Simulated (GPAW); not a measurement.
# V K ELNES/XANES of VPt (P4/mmm) from DFT

What does one-electron theory with a core hole give for the V K edge of VPt (P4/mmm)?

Main program and level: GPAW 26.7.0; X-ray absorption from dipole matrix elements to empty bands, plane-wave PAW LDA, without spin-orbit coupling.

## 1. Set-up

It takes space group P4/mmm (No. 123, tetragonal). Conventional cell: a = 2.694 Å, b = 2.694 Å, c = 3.880 Å, α = 90.00°, β = 90.00°, γ = 90.00°. Nearest to Pt lie 4 Pt at 2.69 Å and 8 V at 2.72 Å. V has 4 V at 2.69 Å and 8 Pt at 2.72 Å nearest. Farther neighbours are not listed.

Structure file:

```xyz
2
Lattice="2.6941 0.0000 0.0000 0.0000 2.6941 0.0000 0.0000 0.0000 3.8800" Properties=species:S:1:pos:R:3 pbc="T T T"
Pt    0.0000    0.0000    0.0000
V     1.3470    1.3470    1.9400
```

## 2. The field without a hole

The ground state comes first: it tells whether the system has a gap, which decides how the excited electron is treated.

File scf.py:

```python
import numpy as np
from ase import Atoms
from ase.parallel import parprint, paropen
from gpaw import GPAW, PW, FermiDirac, Mixer, MixerDif, setup_paths
from gpaw.test import gen
setup_paths.insert(0, '.')
gen('V', name='nch1s', xcname='LDA', corehole=(1, 0, 0), write_xml=True)
from gpaw.mpi import world
world.barrier()

atoms = Atoms('PtV',
    cell=[[2.69407684, 0, 0],
     [0, 2.69407684, 0],
     [0, 0, 3.88]],
    scaled_positions=[[0, 0, 0],
     [0.5, 0.5, 0.5]],
    magmoms=[0.0, 2.0],
    pbc=True)
atoms.calc = calc = GPAW(legacy_gpaw=True, mode=PW(430), xc='LDA', setups={1: 'nch1s'},
    kpts={'size': (9, 9, 6), 'gamma': True}, occupations=FermiDirac(0.05),
    charge=0, mixer=MixerDif(0.05, 8, 50), maxiter=150,
    convergence={'density': 0.0001}, txt='scf.txt')
energy = atoms.get_potential_energy() + calc.get_reference_energy()
ef = calc.get_fermi_level()
out = dict(energy=energy, fermi=ef, forces=atoms.get_forces().tolist(), magmoms=atoms.get_magnetic_moments().tolist())
parprint(f'all-electron energy {energy:.4f} eV, Fermi level {ef:.4f} eV')
ev = np.array([[calc.get_eigenvalues(k, s) for k in range(len(calc.get_ibz_k_points()))] for s in range(calc.get_number_of_spins())])
out['homo'], out['lumo'], out['counts'] = ev[ev < ef].max(), ev[ev > ef].min(), sorted(set((ev < ef).sum((0, 2)).tolist()))
out['filled'] = (ev[:, 0] < ef).sum(1).tolist()
import json
with paropen('out.json', 'w') as f:
    json.dump(out, f)
```

On the command line:

```sh
$ OMP_NUM_THREADS=1 mpirun -n 4 gpaw python scf.py
```

Numbers of over 12 decimals in the logs are rounded to 6 here.

The log of the run:

```text
Input parameters:
  convergence: {density: 0.0001}
  kpts: {gamma: True,
         size: (9, 9, 6)}
  maxiter: 150
  mixer: {backend: pulay,
          beta: 0.05,
          method: difference,
          nmaxold: 8,
          weight: 50}
  mode: {ecut: 430.0,
         name: pw}
  occupations: {fixmagmom: False,
                name: fermi-dirac,
                width: 0.05}
  setups: {1: nch1s}

Initialize ...

[... PAW data sets ...]

Reference energy: -525864.350703  # eV

Spin-polarized calculation.
Initial magnetic moment: 2.000000

[... convergence settings ...]
Symmetries present (total): 16
  [... symmetry matrices ...]

486 k-points: 9 x 9 x 6 Monkhorst-Pack grid + [0.000000,0.000000,1/12]
60 k-points in the irreducible part of the Brillouin zone
       k-points in crystal coordinates                weights
   0:     0.00000000    0.00000000    0.00000000          1/486
   1:     0.00000000    0.00000000    0.16666667          2/486
   2:     0.00000000    0.00000000    0.33333333          2/486
   3:     0.00000000    0.00000000    0.50000000          1/486
   4:     0.11111111    0.00000000    0.00000000          4/486
   5:     0.11111111    0.00000000    0.16666667          8/486
   6:     0.11111111    0.00000000    0.33333333          8/486
   7:     0.11111111    0.00000000    0.50000000          4/486
   8:     0.11111111    0.11111111    0.00000000          4/486
   9:     0.11111111    0.11111111    0.16666667          8/486
          ...
  59:     0.44444444    0.44444444    0.50000000          4/486

Wave functions: Plane wave expansion
  Cutoff energy: 430.000 eV
  Number of coefficients (min, max): 548, 589
  Pulay-stress correction: 0.000000 eV/Ang^3 (de/decut=0.000000)
  Using FFTW library
  Wavefunction extrapolation:
    Improved wavefunction reuse through dual PAW basis

Occupation numbers: Fermi-Dirac:
  width: 0.0500  # eV

Eigensolver
   Davidson(niter=2)

Densities:
  Coarse grid: 14*14*20 grid
  Fine grid: 28*28*40 grid
  Total Charge: 0.000000

Density mixing:
  Method: difference
  Backend: pulay
  Linear mixing parameter: 0.05
  old densities: 8
  Width of damping distribution: 1.1
  Damping of long wavelength oscillations: 50

[... Hamiltonian set-up ...]
Number of atoms: 2
Number of atomic orbitals: 25
Number of bands in calculation: 23
Number of valence electrons: 29
Bands to converge: occupied

... initialized

Initializing position-dependent things.

Density initialized from atomic densities
Creating initial wave functions:
  23 bands from LCAO basis set

Positions:
   0 Pt     0.000000    0.000000    0.000000    ( 0.0000,  0.0000,  0.0000)
   1 V      1.347038    1.347038    1.940000    ( 0.0000,  0.0000,  2.0000)

Unit cell:
           periodic     x           y           z      points  spacing
  1. axis:    yes    2.694077    0.000000    0.000000    14     0.1924
  2. axis:    yes    0.000000    2.694077    0.000000    14     0.1924
  3. axis:    yes    0.000000    0.000000    3.880000    20     0.1940

  Lengths:   2.694077   2.694077   3.880000
  Angles:   90.000000  90.000000  90.000000

Effective grid spacing dv^(1/3) = 0.1930

iter:   1   -20.879362                   +2.0027
iter:   2   -19.775586   -0.89  -1.22    +1.2047
iter:   3   -19.456866   -1.78  -1.36    -0.0861
iter:   4   -18.674798   -1.35  -1.43    +0.0738
iter:   5   -18.560154   -2.80  -1.85    +0.0428
iter:   6   -18.564069   -4.61  -2.01    +0.0250
iter:   7   -18.519286   -2.85  -1.99    +0.0114
iter:   8   -18.513841   -3.29  -2.46    +0.0049
iter:   9   -18.513742c  -4.43  -2.94    -0.0000
iter:  10   -18.513873c  -5.30  -2.99    -0.0005
iter:  11   -18.514052c  -4.32  -2.95    -0.0005
iter:  12   -18.513646c  -5.06  -3.16    -0.0003
iter:  13   -18.513713c  -5.59  -3.70    -0.0001
iter:  14   -18.513677c  -6.98  -4.00c   -0.0000
iter:  15   -18.513635c  -6.41  -4.10c   +0.0000
iter:  16   -18.513645c  -7.39  -4.41c   +0.0000
iter:  17   -18.513643c  -7.84c -4.63c   +0.0000

Converged after 17 iterations.

Dipole moment: (-0.000000, 0.000000, -0.000000) |e|*Ang

Total magnetic moment: (0.000000, 0.000000, 0.000003)
Local magnetic moments:
   0 Pt ( 0.000000,  0.000000,  0.000000)
   1 V  ( 0.000000,  0.000000,  0.000002)

Energy contributions relative to reference atoms: (reference = -525864.350703)

Kinetic:        -14.170347
Potential:       +9.933493
External:        +0.000000
XC:             -13.883329
Entropy (-ST):   -0.015318
Local:           -0.385800
SIC:             +0.000000
--------------------------
Free energy:    -18.521302
Extrapolated:   -18.513643

Spin contamination: 0.000000 electrons
Showing only first 2 kpts
                      Up                     Down
 Kpt  Band  Eigenvalues  Occupancy  Eigenvalues  Occupancy
  0    12     10.05156    1.00000     10.05156    1.00000
  0    13     10.16082    1.00000     10.16083    1.00000
  0    14     11.42125    0.33132     11.42125    0.33131
  0    15     13.34492    0.00000     13.34492    0.00000

  1    12     10.01767    1.00000     10.01767    1.00000
  1    13     10.07757    1.00000     10.07757    1.00000
  1    14     10.98067    0.99970     10.98067    0.99970
  1    15     12.32692    0.00000     12.32692    0.00000

Fermi level: 11.38613

No gap
No difference between direct/indirect transitions

Forces in eV/Ang:
  0 Pt    0.00000    0.00000    0.00000
  1 V    -0.00000    0.00000    0.00000
Scalar-relativistic atomic LDA calculation for V (Vanadium, Z=23)
Core hole in 1s state (1s occupation: 2.0)
600 radial gridpoints.
|------------------------------------------------|
|------------------------------------------------|
[... the atom generator's iteration count ...]

Energy contributions:
-------------------------
Kinetic:     +955.029371
XC:           -43.122236
Potential:  -1858.849044
-------------------------
Total:       -946.941909

state      eigenvalue         ekin         rmax
-----------------------------------------------
1s^2.0 :  -196.597232   257.919670        0.044
2s^2.0 :   -22.085145    45.302139        0.256
2p^6.0 :   -18.478769    44.150141        0.208
3s^2.0 :    -2.565793     9.552670        0.820
3p^6.0 :    -1.615533     8.189495        0.844
3d^3.0 :    -0.197746     4.508086        0.888
4s^2.0 :    -0.178072     0.959169        2.730
4p^0.0 :    -0.056085     0.492748        3.640
-----------------------------------------------
(units: Bohr and Hartree)

Generating PAW setup
Kinetic energy of the core from tauc = 876.584188
Cutoffs:
rc(s)=2.370
rc(p)=2.420
rc(d)=2.210
rc(vbar)=2.310
rc(comp)=2.240
rc(nct)=2.420

Kinetic energy of the core states: 871.344464
Charge: 0.0
Core electrons: 10.0
Valence electrons: 13.0
Pseudo-core charge: 0.000000
Shape function alpha=1.993
Pseudo-electron charge 4.828295
state    eigenvalue         norm
--------------------------------
3s(2) :    -2.565793     0.236428
4s(2) :    -0.178072     1.003464
3p(6) :    -1.615533     0.171625
4p(0) :    -0.056085     0.989693
3d(3) :    -0.197746     0.439587
*d    :     0.802254
--------------------------------

Diagonalizing with gridspacing h=0.050

state   all-electron     PAW
-------------------------------
3s:      -2.565793    -2.566150
3p:      -1.615533    -1.616425
3d:      -0.197746    -0.198316
*f:                    0.067119
-------------------------------
all-electron energy -525882.8643 eV, Fermi level 11.3861 eV
```

The job ended after 22 s (4 MPI ranks of Arm Neoverse N1, shared host; peak memory 0.21 GiB).

The mesh shows no gap, so the system is treated as a metal and the core electron is put at the Fermi level (neutral cell).

## 3. Spectrum without a core hole, V atom 2

Without a hole the spectrum is the empty density of states of the right symmetry on the absorber, weighted by matrix elements. It needs only the small cell and serves as the baseline. The data set with a hole of occupation 0 only carries the core orbital.

The absorber has 4 V at 2.69 Å and 8 Pt at 2.72 Å (cuboctahedral, site symmetry 4/mmm).

File xas.py:

```python
import numpy as np
from ase import Atoms
from ase.parallel import parprint, paropen
from gpaw import GPAW, PW, FermiDirac, Mixer, MixerDif, setup_paths
from gpaw.test import gen
setup_paths.insert(0, '.')
gen('V', name='nch1s', xcname='LDA', corehole=(1, 0, 0), write_xml=True)
from gpaw.mpi import world
world.barrier()

atoms = Atoms('PtV',
    cell=[[2.69407684, 0, 0],
     [0, 2.69407684, 0],
     [0, 0, 3.88]],
    scaled_positions=[[0, 0, 0],
     [0.5, 0.5, 0.5]],
    magmoms=[0.0, 2.0],
    pbc=True)
atoms.calc = calc = GPAW(legacy_gpaw=True, mode=PW(430), xc='LDA', setups={1: 'nch1s'},
    kpts={'size': (12, 12, 9), 'gamma': True}, occupations=FermiDirac(0.1),
    charge=0, mixer=MixerDif(0.05, 8, 50), maxiter=150,
    convergence={'density': 0.0001}, txt='scf.txt')
energy = atoms.get_potential_energy() + calc.get_reference_energy()
ef = calc.get_fermi_level()
out = dict(energy=energy, fermi=ef, forces=atoms.get_forces().tolist(), magmoms=atoms.get_magnetic_moments().tolist())
parprint(f'all-electron energy {energy:.4f} eV, Fermi level {ef:.4f} eV')
ev = np.array([[calc.get_eigenvalues(k, s) for k in range(len(calc.get_ibz_k_points()))] for s in range(calc.get_number_of_spins())])
out['homo'], out['lumo'], out['counts'] = ev[ev < ef].max(), ev[ev > ef].min(), sorted(set((ev < ef).sum((0, 2)).tolist()))
out['filled'] = (ev[:, 0] < ef).sum(1).tolist()

from ase.units import Ha
from gpaw.xas import dipole_matrix_elements
nb = int(calc.get_number_of_electrons() / 2) + 30
top = nb
nscf = calc.fixed_density(kpts={'size': (8, 8, 5), 'gamma': True},
    convergence={'eigenstates': 1.0}, txt='nscf.txt')
nscf.diagonalize_full_hamiltonian(nbands=nb)
cell = atoms.cell.array
ops = [cell.T @ U.T @ np.linalg.inv(cell.T) for U in nscf.wfs.kd.symmetry.op_scc]
E = np.arange(-25, 34, 0.1)
fwhm = np.interp(E, [4, 25], [1.01, 3.5])
Y, X, zero, highest = 0, 0, 1e9, 1e9
for spin in range(nscf.get_number_of_spins()):
    wfs = nscf.wfs
    A = dipole_matrix_elements(wfs.setups[1])
    eps = np.zeros((wfs.kd.nibzkpts, nb))
    d = np.zeros((3, A.shape[1], wfs.kd.nibzkpts, nb), complex)
    for kpt in wfs.kpt_u:
        if kpt.s == spin and 1 in kpt.P_ani:
            eps[kpt.k] = kpt.eps_n * Ha
            d[:, :, kpt.k] = (kpt.weight * wfs.nspins / 2) ** 0.5 * np.inner(A, kpt.P_ani[1])
    world.sum(eps)
    world.sum(d)
    T = np.einsum('amkn,bmkn->abkn', d, d.conj()).real
    T = sum(np.einsum('ai,ijkn,bj->abkn', R, T, R) for R in ops) / len(ops)
    empty = eps > ef
    zero, highest = min(zero, eps[empty].min()), min(highest, eps[:, top - 1].min())
    lines = [(eps, T, empty)] if spin == 0 else lines + [(eps, T, empty)]
for eps, T, empty in lines:
    f = np.einsum('aakn->akn', T).reshape(3, -1)
    x = eps.ravel() - zero
    w = np.interp(x, E, fwhm) / 2.35482
    g = np.exp(-0.5 * ((E[:, None] - x) / w) ** 2) / (w * (2 * np.pi) ** 0.5)
    Y = Y + (f * empty.ravel()) @ g.T
    X = X + (f * ~empty.ravel()) @ g.T
out.update(E=E.round(2).tolist(), xas=Y.tolist(), xes=X.tolist(), zero=zero, valid=highest - zero, nk=len(eps), nb=nb)
for i in range(0, len(E), 10):
    parprint(f'{E[i]:7.2f}', *(f'{v:10.3e}' for v in Y[:, i]))
import json
with paropen('out.json', 'w') as f:
    json.dump(out, f)
```

On the command line:

```sh
$ OMP_NUM_THREADS=1 mpirun -n 4 gpaw python xas.py
```

The log of the run:

```text
Input parameters:
  convergence: {density: 0.0001}
  kpts: {gamma: True,
         size: (12, 12, 9)}
  maxiter: 150
  mixer: {backend: pulay,
          beta: 0.05,
          method: difference,
          nmaxold: 8,
          weight: 50}
  mode: {ecut: 430.0,
         name: pw}
  occupations: {fixmagmom: False,
                name: fermi-dirac,
                width: 0.1}
  setups: {1: nch1s}

Initialize ...

[...]
3s:      -2.565793    -2.566150
3p:      -1.615533    -1.616425
3d:      -0.197746    -0.198316
*f:                    0.067119
-------------------------------
all-electron energy -525882.8768 eV, Fermi level 11.3210 eV
 -25.00 3.074e-254 3.074e-254 1.973e-254
 -24.00 1.726e-244 1.726e-244 1.109e-244
 -23.00 6.165e-235 6.165e-235 3.973e-235
 -22.00 1.401e-225 1.401e-225 9.063e-226
[...]
32.00  6.672e-07  6.672e-07  6.054e-07
  33.00  6.275e-07  6.275e-07  5.760e-07
[key lines of the parts left out:]
Converged after 20 iterations.
Dipole moment: (-0.000000, -0.000000, -0.000000) |e|*Ang
Free energy:    -18.551790
Fermi level: 11.32102
```

Run time: 71 s. Hardware: 4 MPI ranks; peak memory 0.28 GiB; 4.7 min of CPU time.

The V K spectrum, V atom 2, no core hole (energy from the lowest empty level; intensity scaled to a mean of 1 over the first 20 eV; polarised curves are means over the symmetry-equivalent atoms):

| E (eV) | isotropic | ε ⊥ c | ε ∥ c |
| --- | --- | --- | --- |
| -2.0 | 0.00 | 0.00 | 0.00 |
| -1.5 | 0.00 | 0.00 | 0.00 |
| -1.0 | 0.00 | 0.00 | 0.00 |
| -0.5 | 0.03 | 0.04 | 0.02 |
| 0.0 | 0.18 | 0.21 | 0.13 |
| 0.5 | 0.40 | 0.47 | 0.26 |
| 1.0 | 0.50 | 0.62 | 0.26 |
| 1.5 | 0.52 | 0.65 | 0.25 |
| 2.0 | 0.53 | 0.65 | 0.30 |
| 2.5 | 0.56 | 0.66 | 0.38 |
| 3.0 | 0.54 | 0.56 | 0.49 |
| 3.5 | 0.46 | 0.44 | 0.50 |
| 4.0 | 0.46 | 0.42 | 0.53 |
| 4.5 | 0.65 | 0.63 | 0.71 |
| 5.0 | 0.73 | 0.70 | 0.81 |
| 5.5 | 0.58 | 0.58 | 0.59 |
| 6.0 | 0.52 | 0.59 | 0.38 |
| 6.5 | 0.56 | 0.63 | 0.43 |
| 7.0 | 0.56 | 0.56 | 0.56 |
| 7.5 | 0.55 | 0.55 | 0.56 |
| 8.0 | 0.57 | 0.64 | 0.44 |
| 8.5 | 0.61 | 0.73 | 0.39 |
| 9.0 | 0.67 | 0.77 | 0.47 |
| 9.5 | 0.78 | 0.82 | 0.72 |
| 10.0 | 0.96 | 0.92 | 1.03 |
| 10.5 | 1.11 | 1.06 | 1.20 |
| 11.0 | 1.19 | 1.19 | 1.19 |
| 11.5 | 1.28 | 1.33 | 1.18 |
| 12.0 | 1.45 | 1.50 | 1.34 |
| 12.5 | 1.65 | 1.65 | 1.64 |
| 13.0 | 1.81 | 1.76 | 1.93 |
| 13.5 | 1.92 | 1.81 | 2.13 |
| 14.0 | 1.93 | 1.80 | 2.19 |
| 14.5 | 1.87 | 1.73 | 2.14 |
| 15.0 | 1.75 | 1.61 | 2.04 |
| 15.5 | 1.61 | 1.47 | 1.88 |
| 16.0 | 1.45 | 1.32 | 1.69 |
| 16.5 | 1.29 | 1.18 | 1.49 |
| 17.0 | 1.15 | 1.05 | 1.34 |
| 17.5 | 1.08 | 0.98 | 1.27 |
| 18.0 | 1.08 | 0.98 | 1.28 |
| 18.5 | 1.16 | 1.06 | 1.34 |
| 19.0 | 1.27 | 1.19 | 1.42 |
| 19.5 | 1.37 | 1.32 | 1.48 |
| 20.0 | 1.44 | 1.42 | 1.49 |
| 20.5 | 1.46 | 1.47 | 1.44 |
| 21.0 | 1.43 | 1.47 | 1.36 |
| 21.5 | 1.36 | 1.41 | 1.25 |
| 22.0 | 1.26 | 1.32 | 1.15 |
| 22.5 | 1.16 | 1.21 | 1.06 |
| 23.0 | 1.07 | 1.11 | 0.98 |
| 23.5 | 1.00 | 1.03 | 0.93 |
| 24.0 | 0.95 | 0.98 | 0.88 |
| 24.5 | 0.92 | 0.96 | 0.85 |
| 25.0 | 0.91 | 0.95 | 0.83 |
| 25.5 | 0.91 | 0.96 | 0.82 |
| 26.0 | 0.92 | 0.96 | 0.82 |
| 26.5 | 0.92 | 0.97 | 0.82 |
| 27.0 | 0.92 | 0.97 | 0.83 |
| 27.5 | 0.92 | 0.96 | 0.84 |
| 28.0 | 0.91 | 0.95 | 0.84 |
| 28.5 | 0.90 | 0.93 | 0.84 |
| 29.0 | 0.89 | 0.92 | 0.83 |
| 29.5 | 0.88 | 0.92 | 0.82 |
| 30.0 | 0.88 | 0.91 | 0.81 |
| 30.5 | 0.87 | 0.90 | 0.80 |
| 31.0 | 0.85 | 0.89 | 0.78 |
| 31.5 | 0.83 | 0.86 | 0.77 |
| 32.0 | 0.80 | 0.82 | 0.74 |

Main maxima below 30 eV (height): 2.6 eV (0.57), 4.9 eV (0.74), 13.8 eV (1.93) and 20.4 eV (1.46). A K edge sees empty p states. The weak features of the first eV are p character mixed into the empty d bands; the main 4p edge lies above them.

The same matrix elements for filled bands give the V K emission of V atom 2 (ground-state approximation; energy from the lowest empty level, largest value 1):

| E (eV) | emission |
| --- | --- |
| -24.00 | 0.00 |
| -23.25 | 0.00 |
| -22.50 | 0.00 |
| -21.75 | 0.00 |
| -21.00 | 0.00 |
| -20.25 | 0.00 |
| -19.50 | 0.00 |
| -18.75 | 0.00 |
| -18.00 | 0.00 |
| -17.25 | 0.00 |
| -16.50 | 0.00 |
| -15.75 | 0.00 |
| -15.00 | 0.00 |
| -14.25 | 0.00 |
| -13.50 | 0.00 |
| -12.75 | 0.00 |
| -12.00 | 0.00 |
| -11.25 | 0.00 |
| -10.50 | 0.00 |
| -9.75 | 0.00 |
| -9.00 | 0.02 |
| -8.25 | 0.09 |
| -7.50 | 0.20 |
| -6.75 | 0.31 |
| -6.00 | 0.51 |
| -5.25 | 0.93 |
| -4.50 | 0.93 |
| -3.75 | 0.65 |
| -3.00 | 0.42 |
| -2.25 | 0.43 |
| -1.50 | 0.62 |
| -0.75 | 0.71 |
| 0.00 | 0.28 |
| 0.75 | 0.02 |
| 1.50 | 0.00 |
| 2.25 | 0.00 |
| 3.00 | 0.00 |

Emission maxima: -5.0 eV (1.00) and -1.0 eV (0.73).

## 4. Reference energy of the supercell

The photon energy needs a difference of total energies, so the cell and mesh of the coming hole run are first run without a hole.

scf.py, as its differences from that of step 2:

```diff
@@ -10,12 +10,26 @@
 
-atoms = Atoms('PtV',
-    cell=[[2.69407684, 0, 0],
-     [0, 2.69407684, 0],
-     [0, 0, 3.88]],
+atoms = Atoms('Pt8V8',
+    cell=[[5.38815367, 0, 3.88],
+     [0, 5.38815367, 3.88],
+     [-5.38815367, 0, 3.88]],
     scaled_positions=[[0, 0, 0],
-     [0.5, 0.5, 0.5]],
-    magmoms=[0.0, 2.0],
+     [0.5, 0, 0.5],
+     [0.25, 0, 0.75],
+     [0.25, 0.5, 0.25],
+     [0.75, 0, 0.25],
+     [0, 0.5, 0.5],
+     [0.75, 0.5, 0.75],
+     [0.5, 0.5, 0],
+     [0.25, 0.25, 0],
+     [0.75, 0.25, 0.5],
+     [0.5, 0.25, 0.75],
+     [0.5, 0.75, 0.25],
+     [0, 0.25, 0.25],
+     [0.25, 0.75, 0.5],
+     [0, 0.75, 0.75],
+     [0.75, 0.75, 0]],
+    magmoms=[0.0, 0.0, 0.0, 0.0, 0.0, 0.0, 0.0, 0.0, 2.0, 2.0, 2.0, 2.0, 2.0, 2.0, 2.0, 2.0],
     pbc=True)
-atoms.calc = calc = GPAW(legacy_gpaw=True, mode=PW(430), xc='LDA', setups={1: 'nch1s'},
-    kpts={'size': (9, 9, 6), 'gamma': True}, occupations=FermiDirac(0.05),
+atoms.calc = calc = GPAW(legacy_gpaw=True, mode=PW(430), xc='LDA', setups={8: 'nch1s'},
+    kpts={'size': (4, 4, 4), 'gamma': True}, occupations=FermiDirac(0.1),
     charge=0, mixer=MixerDif(0.05, 8, 50), maxiter=150,
```

On the command line:

```sh
$ OMP_NUM_THREADS=1 mpirun -n 4 gpaw python scf.py
```

The log of the run:

```text
Input parameters:
  convergence: {density: 0.0001}
  kpts: {gamma: True,
         size: (4, 4, 4)}
  maxiter: 150
  mixer: {backend: pulay,
          beta: 0.05,
          method: difference,
          nmaxold: 8,
          weight: 50}
  mode: {ecut: 430.0,
         name: pw}
  occupations: {fixmagmom: False,
                name: fermi-dirac,
                width: 0.1}
  setups: {8: nch1s}

Initialize ...

[...]
4s(2) :    -0.178072     1.003464
3p(6) :    -1.615533     0.171625
4p(0) :    -0.056085     0.989693
3d(3) :    -0.197746     0.439587
*d    :     0.802254
--------------------------------

Diagonalizing with gridspacing h=0.050

state   all-electron     PAW
-------------------------------
3s:      -2.565793    -2.566150
3p:      -1.615533    -1.616425
3d:      -0.197746    -0.198316
*f:                    0.067119
-------------------------------
all-electron energy -4207063.0337 eV, Fermi level 11.3345 eV
[key lines of the parts left out:]
Converged after 22 iterations.
Dipole moment: (0.000015, 0.000085, 0.000072) |e|*Ang
Free energy:   -148.428564
Fermi level: 11.33447
```

Run time: 12 min. Hardware: 4 MPI ranks; peak memory 0.82 GiB; 49 min of CPU time.

Reference energy: -4207063.034 eV with the cores included.

(Continued in part 2 of 2.)

[Banner, clock and machine lines of the logs are left out without a mark of their own.]

[Logs are printed without paths, hosts, clocks, repeated set-up lines and the standing remarks that a program may print on its own settings, such as how far it seeks lower states.]

[Hosts, paths, dates, database ids (printed as entryN), source tags and the programs' standing remarks are cut or masked in the printed files.]

[Lists of maxima count a maximum above −3 eV only where it reaches 4 % of the highest in the window and stands out from its surroundings by 2 % of it (1.5 % where it reaches 55 %); shoulders and weaker maxima are passed over, and of the rest the first, up to two pre-edge ones and the few strongest are named.]
